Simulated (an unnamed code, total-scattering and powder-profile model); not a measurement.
# The PDF of CaV₃

Space group Pm-3m (no. 221), a = 4.1008 Å.

```csv
site,atom,x,y,z
3c,V,0,1/2,1/2
1a,Ca,0,0,0
```

The structure is made up (other elements in a known structure type) and was relaxed with DFT (PBE) in that symmetry; it need not be stable.

G(r) = 4πr[ρ(r) − ρ₀] is calculated in real space: each pair gives a Gaussian of variance (Ui + Uj)(1 − δ₂/r² + Qbroad²r²) and weight bi bj/⟨b⟩², damped by exp(−(Qdamp r)²/2) and cut at Qmax. Settings: X-ray weights (bi = Z), Uiso V 0.0091, Ca 0.0088 Å², Qmax 25 Å⁻¹, Qdamp 0.06 Å⁻¹, Qbroad 0.02 Å⁻¹, δ₂ 2 Å², r up to 12.0 Å.

Predict G(r) up to 12 Å.

| maximum (Å) | G (Å⁻²) | heaviest pairs near it |
| --- | --- | --- |
| 2.90 | 11.7 | V–V 2.900 Å, 8 per V on average; V–Ca 2.900 Å, 4 per V on average |
| 4.10 | 1.6 | V–V 4.101 Å, 6 per V on average; Ca–Ca 4.101 Å, 6 per Ca on average |

Weights bi bj/⟨b⟩² an atom pair: V–V 1.07, V–Ca 0.93, Ca–Ca 0.81.

Maxima of clear prominence from the shortest distance on, r in Å (G in Å⁻²): 2.90 (11.7), 4.10 (1.6), 5.02 (10.5), 5.80 (2.0), 6.48 (5.9), 7.10 (-1.6), 7.67 (11.7), 8.70 (5.2), 9.17 (1.0), 9.62 (0.3), 10.45 (10.4), 11.23 (3.5).

Cost of the run (unnamed code, cell relaxation, PBE, spin-polarised, CaV3, 4 atoms, k-mesh 7×7×7, cutoff 420 eV): 9.4 s of wall time on 4 threads of Arm Neoverse V1, shared host.

[Logs are printed without paths, hosts, clocks, repeated set-up lines and the standing remarks that a program may print on its own settings, such as how far it seeks lower states.]

[A formula made up here can match a known compound.]
